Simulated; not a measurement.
# What ScBr3 (model cell, started as ReO3 type) distorts into, part 2 of 3

Aim: this structure of ScBr3 (model cell, started as ReO3 type) is to be tested for unstable modes, and one is followed downhill.

DFT PBE, scalar-relativistic, plane waves, PAW.

So far, highest frequency on the path or at a solved wavevector (cm⁻¹): step 2 (phonons on a q mesh) 280. Also lowest frequency on the path (cm⁻¹): step 2 -33.2.

The structure was built from a prototype and need not be the compound's stable phase.

## 6. Relaxing from the distorted cell

Starting from the lowest point found, all atoms and the cell are let go, so that strain and other modes of the same symmetry can join in.

Input file input.yaml:

```yaml
crystal:
  lattice:
    - [-5.3026677819, 0.0, 0.0]
    - [0.0, -5.3026677819, -5.3026677819]
    - [0.0, -5.3026677819, 5.3026677819]
  atoms:
    - { symbol: Sc, position: [0.0, 0.5, 0.5] }
    - { symbol: Sc, position: [0.0, 0.0, 0.0] }
    - { symbol: Br, position: [0.5, 0.5, 0.5] }
    - { symbol: Br, position: [0.5, 0.0, 0.0] }
    - { symbol: Br, position: [0.0, 0.1934247039, 0.3065752961] }
    - { symbol: Br, position: [0.0, 0.8065752961, 0.6934247039] }
    - { symbol: Br, position: [0.0, 0.6934247039, 0.1934247039] }
    - { symbol: Br, position: [0.0, 0.3065752961, 0.8065752961] }
kpoints:
  mp_grid: { grid: [6, 4, 4] }
hamiltonian:
  xc: pbe
scf:
  occupations: { method: fixed }
output:
  forces: true
  stress: true
  eigenvalues: true
relax:
  adjacent_minimum: "off"
  f_tol: 0.002
  max_steps: 120
  cell: { stress_tol: 0.03 }
```

Launch:

```bash
$ dft run input.yaml --threads 4 --pin off --max-ram 7168MiB --backend cpu --events-out ev --progress --plain --runs-dir out
```

Numbers of over 12 decimals in the logs are rounded to 6 here.

The log of the run:

```text
[...]
Crystal: 8 atoms, lattice volume = 298.204 Å³
Basis set: ecut = 420 eV, 5913 PW (Γ), exchange–correlation on 72×108×108 points (8 copies of the dense FFT grid, shifted against one another)
Bands: 40, of which v1, the nominal top of the filled ones, is band 32 counted from 1 (31 counted from 0)
Symmetry: 16 space group operations
[...]
k-points: 24 of 96
[...]
SCF iter   1: F=—  HF=-20983.438282 eV  |F-HF|=—  |Δ(HF+E_count)|=         —  Δρ=1.78e-3  dr2=1.93e-2  ethr=1.77e-3  ⟨swp⟩=4.7  Hψ=3549  notcnv=0  defer=105
[...]
SCF iter   7: F=-20983.437762 eV  HF=-20983.437762 eV  |F-HF|=6.14e-9  |Δ(HF+E_count)|=   1.30e-7  Δρ=1.26e-6  dr2=1.06e-8  ethr=1.56e-10  ⟨swp⟩=12.4  Hψ=4761  notcnv=0
SCF 1 converged in 7 iterations: F = -20983.437762 eV  dr2 = 1.06e-8
[...]
relax step   1: F+E_penalty+E_count = -20983.43776205 eV  Δ(F+E_penalty+E_count) = +0.000e0 eV  max|allowed force component| = 2.697e-2 eV/Å  Δτ_max = 0.0000 Å  P = -1.402 GPa  Ω = 298.204 Å³  (7 SCF iters, dr2 threshold 1.00e-7 eV, accepted)
Crystal: 8 atoms, lattice volume = 280.014 Å³
Basis set: ecut = 420 eV, 5513 PW (Γ), exchange–correlation on 72×108×108 points (8 copies of the dense FFT grid, shifted against one another)
[...]
iter 1 solved again at ethr=2.42e-4 eV; its pass at ethr=3.10e-3 eV (dr2=1.55e-1 eV) is discarded
[...]
SCF iter   7: F=-20983.549831 eV  HF=-20983.549831 eV  |F-HF|=2.36e-8  |Δ(HF+E_count)|=   1.22e-7  Δρ=4.56e-6  dr2=1.07e-7  ethr=1.25e-9  ⟨swp⟩=11.7  Hψ=5191  notcnv=0
SCF 2 converged in 7 iterations: F = -20983.549831 eV  dr2 = 1.07e-7
[...]
relax step   2: F+E_penalty+E_count = -20983.54983140 eV  Δ(F+E_penalty+E_count) = -1.121e-1 eV  max|allowed force component| = 6.255e-2 eV/Å  Δτ_max = 0.0859 Å  P = +0.161 GPa  Ω = 280.014 Å³  energy of the carried Pulay correction = +1.189e-3 eV  (7 SCF iters, dr2 threshold 8.00e-7 eV, accepted)
Crystal: 8 atoms, lattice volume = 275.872 Å³
Basis set: ecut = 420 eV, 5353 PW (Γ), exchange–correlation on 72×108×108 points (8 copies of the dense FFT grid, shifted against one another)
[...]
SCF iter   6: F=-20983.552902 eV  HF=-20983.552902 eV  |F-HF|=1.87e-7  |Δ(HF+E_count)|=   2.55e-6  Δρ=6.11e-6  dr2=1.88e-7  ethr=9.44e-10  ⟨swp⟩=12.4  Hψ=5558  notcnv=0
SCF 3 converged in 6 iterations: F = -20983.552902 eV  dr2 = 1.88e-7
relax step   3: F+E_penalty+E_count = -20983.55290216 eV  Δ(F+E_penalty+E_count) = -3.071e-3 eV  max|allowed force component| = 8.496e-2 eV/Å  Δτ_max = 0.1272 Å  P = +0.003 GPa  Ω = 275.872 Å³  energy of the carried Pulay correction = +1.471e-3 eV  (6 SCF iters, dr2 threshold 6.04e-7 eV, accepted)
[...]
relax step   4: F+E_penalty+E_count = -20983.56115389 eV  Δ(F+E_penalty+E_count) = -8.252e-3 eV  max|allowed force component| = 1.446e-2 eV/Å  Δτ_max = 0.0723 Å  P = -0.001 GPa  Ω = 278.945 Å³  energy of the carried Pulay correction = +1.261e-3 eV  (6 SCF iters, dr2 threshold 4.51e-7 eV, accepted)
[...]
relax step   5: F+E_penalty+E_count = -20983.56164394 eV  Δ(F+E_penalty+E_count) = -4.901e-4 eV  max|allowed force component| = 2.205e-3 eV/Å  Δτ_max = 0.0123 Å  P = +0.001 GPa  Ω = 278.406 Å³  energy of the carried Pulay correction = +1.298e-3 eV  (6 SCF iters, dr2 threshold 1.31e-8 eV, accepted)
[...]
relax step   6: F+E_penalty+E_count = -20983.56165548 eV  Δ(F+E_penalty+E_count) = -1.154e-5 eV  max|allowed force component| = 1.269e-4 eV/Å  Δτ_max = 0.0017 Å  P = -0.001 GPa  Ω = 278.346 Å³  energy of the carried Pulay correction = +1.302e-3 eV  (6 SCF iters, dr2 threshold 3.04e-10 eV, accepted)
Basis set: ecut = 420 eV, 5385 PW (Γ), exchange–correlation on 72×100×100 points (8 copies of the dense FFT grid, shifted against one another)
[...]
SCF iter   5: F=-20983.560176 eV  HF=-20983.560176 eV  |F-HF|=2.91e-11  |Δ(HF+E_count)|=  8.73e-11  Δρ=1.53e-7  dr2=2.06e-11  ethr=1.00e-12  ⟨swp⟩=13.8  Hψ=7343  notcnv=0
SCF 7 converged in 5 iterations: F = -20983.560176 eV  dr2 = 2.06e-11
relax step   7: F+E_penalty+E_count = -20983.56017625 eV  Δ(F+E_penalty+E_count) = +1.479e-3 eV  max|allowed force component| = 1.436e-4 eV/Å  Δτ_max = 0.0000 Å  P = +0.002 GPa  Ω = 278.346 Å³  stress off target by 2.02e-3 GPa  SCF on the basis re-selected at this cell (its energy is not comparable with the rows above)  (5 SCF iters)
basis re-selected at this cell: Δ(F+E_penalty+E_count) = +1.479e-3 eV, ΔP = +0.002 GPa vs the last step (what re-selecting the basis moved, of the pressure what is left beyond the Pulay correction that the steps carried, after the strain that the cell walked since its last selection, with what the two solves' SCF thresholds leave and, on support functions, any second-order correction that the steps lacked; it is no measure of the basis error at this ecutwfc). The dense FFT grid was sized anew with the basis: this SCF ran on 36×50×50 points, the steps before it on 36×54×54, so part of this shift can come from that change (see relax.cell in the input reference). [rest of the remark cut]
SCF converged after 5 iterations
Free energy (F): -20983.560176 eV
[...]
Internal energy: -20983.560176 eV  (E = F + TS)
E sigma→0 (E₀):  -20983.560176 eV
Fermi energy:    1.670026 eV
[...]
--- Forces (eV/Å), atoms counted from 1 ---
  atom   1  Sc     0.00000000     0.00000000    -0.00000000
  atom   2  Sc     0.00000000     0.00000000    -0.00000000
  atom   3  Br     0.00000000     0.00000000     0.00000000
  atom   4  Br    -0.00000000    -0.00000000     0.00000000
  atom   5  Br    -0.00000000    -0.00000000     0.00014362
  atom   6  Br     0.00000000     0.00000000    -0.00014362
  atom   7  Br    -0.00000000     0.00014362    -0.00000000
  atom   8  Br     0.00000000    -0.00014362     0.00000000
  max |Σ_I F_I| component: 8.67e-19 eV/Å
--- Stress (GPa, compression-positive) ---
        0.002022       0.000000      -0.000000
        0.000000       0.001338      -0.000000
       -0.000000      -0.000000       0.001338
  P = ⅓ Tr σ = 0.0016 GPa (0.016 kbar)
--- Band table (eV; the first three rows and the last of 24) ---
  k-point 0: bands = [... 28 lower, 0.9580, 1.0376, 1.3160, 1.3160, 3.6438, 3.6438, 3.7636, 4.1285, ... 4 higher]
  k-point 1: bands = [... 28 lower, 0.8936, 0.9315, 1.0838, 1.2305, 3.7902, 3.7943, 4.0027, 4.3749, ... 4 higher]
  k-point 2: bands = [... 28 lower, 0.7008, 0.7008, 1.1794, 1.1794, 4.1227, 4.1227, 4.1348, 4.1348, ... 4 higher]
  k-point 23: bands = [... 28 lower, 0.4902, 0.4902, 1.5887, 1.5887, 4.2362, 4.2362, 4.6095, 4.6095, ... 4 higher]
--- Relaxed structure (6 steps of the walk, 6 accepted, 1 SCFs on fresh bases) ---
  F+E_penalty+E_count = -20983.56017625 eV   max|allowed force component| = 1.436e-4 eV/Å   (the final SCF, on the basis selected at the relaxed cell)
  cell:  # Å, volume = 278.3455 Å³
    - [-5.307044, 0, 0]
    - [0, -5.120953, -5.120953]
    - [0, -5.120953, 5.120953]
  atoms:
    - { symbol: Sc, position: [0, 0.5, 0.5] }
    - { symbol: Sc, position: [0, -4.907124717198212e-19, -1.6357082390660714e-19] }
    - { symbol: Br, position: [0.500000, 0.5, 0.5] }
    - { symbol: Br, position: [0.500000, -4.907124717198212e-19, -1.6357082390660707e-19] }
    - { symbol: Br, position: [0, 0.178842, 0.321158] }
    - { symbol: Br, position: [0, 0.821158, 0.678842] }
    - { symbol: Br, position: [0, 0.678842, 0.178842] }
    - { symbol: Br, position: [0, 0.321158, 0.821158] }
```

Run time: 29 s. Hardware: 4 threads of Arm Neoverse V2, shared host; peak memory 0.78 GiB; 1.9 min of CPU time.

Relaxation path:

| step | energy less that of the first step (eV) | largest force component (eV/Å) | pressure (GPa) | volume (Å³) |
| --- | --- | --- | --- | --- |
| 1 | 0.0000 | 0.0270 | -1.40 | 298.20 |
| 2 | -0.1121 | 0.0626 | 0.16 | 280.01 |
| 3 | -0.1151 | 0.0850 | 0.00 | 275.87 |
| 4 | -0.1234 | 0.0145 | 0.00 | 278.94 |
| 5 | -0.1239 | 0.0022 | 0.00 | 278.41 |
| 6 | -0.1239 | 0.0001 | 0.00 | 278.35 |
| 7* | -0.1224 | 0.0001 | 0.00 | 278.35 |

Relaxation steps marked * repeat the geometry before them on a plane-wave basis chosen anew for their cell, so energy and pressure can jump there.

The run keeps the 16 symmetry operations that it works with, so distortions that break them were not tested.

| cell as run | before | after | change |
| --- | --- | --- | --- |
| a (Å) | 5.303 | 5.307 | +0.1 % |
| b (Å) | 7.499 | 7.242 | -3.4 % |
| c (Å) | 7.499 | 7.242 | -3.4 % |
| volume (Å³/atom) | 37.28 | 34.79 | -6.7 % |

The atoms that moved most (Å, as changes of fractional coordinates times the final cell):

| atom | dx | dy | dz | length |
| --- | --- | --- | --- | --- |
| Br8 | 0.000 | -0.149 | 0.000 | 0.149 |
| Br6 | 0.000 | 0.000 | -0.149 | 0.149 |
| Br5 | 0.000 | 0.000 | 0.149 | 0.149 |
| Br7 | 0.000 | 0.149 | 0.000 | 0.149 |

Numbers from this step:

| Item | Value |
| --- | --- |
| pressure | 0.001566 GPa |
| gap on the k-mesh | 1.974 eV |
| volume per atom | 34.79 Å³ |

The distorted start has space group P4/mbm; the relaxation ends in P4/mbm.

## 7. The new phase in its own primitive cell

The relaxed structure is symmetrised, reduced to its primitive cell and relaxed tightly, as its phonons need.

Input file input.yaml:

```yaml
crystal:
  lattice:
    - [7.2421210758, 0.0, 0.0]
    - [0.0, 7.2421210758, 0.0]
    - [0.0, 0.0, 5.3070436023]
  atoms:
    - { symbol: Sc, position: [0.5, 0.5, 0.0] }
    - { symbol: Sc, position: [0.0, 0.0, 0.0] }
    - { symbol: Br, position: [0.5, 0.5, 0.5] }
    - { symbol: Br, position: [0.0, 0.0, 0.5] }
    - { symbol: Br, position: [0.178842292, 0.321157708, 0.0] }
    - { symbol: Br, position: [0.821157708, 0.678842292, 0.0] }
    - { symbol: Br, position: [0.678842292, 0.178842292, 0.0] }
    - { symbol: Br, position: [0.321157708, 0.821157708, 0.0] }
kpoints:
  mp_grid: { grid: [4, 4, 6] }
hamiltonian:
  xc: pbe
scf:
  occupations: { method: fixed }
output:
  forces: true
  stress: true
  eigenvalues: true
relax:
  adjacent_minimum: "off"
  f_tol: 0.001
  max_steps: 60
  cell: { stress_tol: 0.01 }
```

The log of the run:

```text
[...]
Crystal: 8 atoms, lattice volume = 278.346 Å³
Basis set: ecut = 420 eV, 5385 PW (Γ), exchange–correlation on 100×100×72 points (8 copies of the dense FFT grid, shifted against one another)
Bands: 40, of which v1, the nominal top of the filled ones, is band 32 counted from 1 (31 counted from 0)
Symmetry: 16 space group operations
[...]
k-points: 24 of 96
[...]
- [0.0, 7.2421210758, 0.0]
    - [0.0, 0.0, 5.3070436023]
  atoms:
    - { symbol: Sc, position: [0.5, 0.5, 0.0] }
    - { symbol: Sc, position: [0.0, 0.0, 0.0] }
    - { symbol: Br, position: [0.5, 0.5, 0.5] }
    - { symbol: Br, position: [0.0, 0.0, 0.5] }
    - { symbol: Br, position: [0.178842, 0.321157708, 0.0] }
    - { symbol: Br, position: [0.821158, 0.678842292, 0.0] }
    - { symbol: Br, position: [0.678842292, 0.178842, 0.0] }
    - { symbol: Br, position: [0.321157708, 0.821158, 0.0] }
[key lines of the parts left out:]
SCF converged after 8 iterations
Free energy (F): -20983.560176 eV
Fermi energy:    1.670026 eV
P = ⅓ Tr σ = 0.0016 GPa (0.016 kbar)
```

Elapsed: 8.9 s, on 4 threads; peak memory 0.74 GiB; 34 s of CPU time.

Little changed from the start: no atom moved by 0.005 Å and no cell edge by 0.1 %.

This step gave:

```
pressure           : 0.001565 GPa
direct gap on mesh : 2.108 eV
```

The largest force component left is 0.10 meV/Å and the pressure is 0.002 GPa, within the tolerances set. The cell now holds 34.79 Å³/atom.

[end of part 2 of 3]

[Logs are printed without paths, hosts, clocks, repeated set-up lines and the standing remarks that a program may print on its own settings, such as how far it seeks lower states.]

[Hosts, paths, dates, database ids (printed as entryN), source tags and the programs' standing remarks are cut or masked in the printed files.]
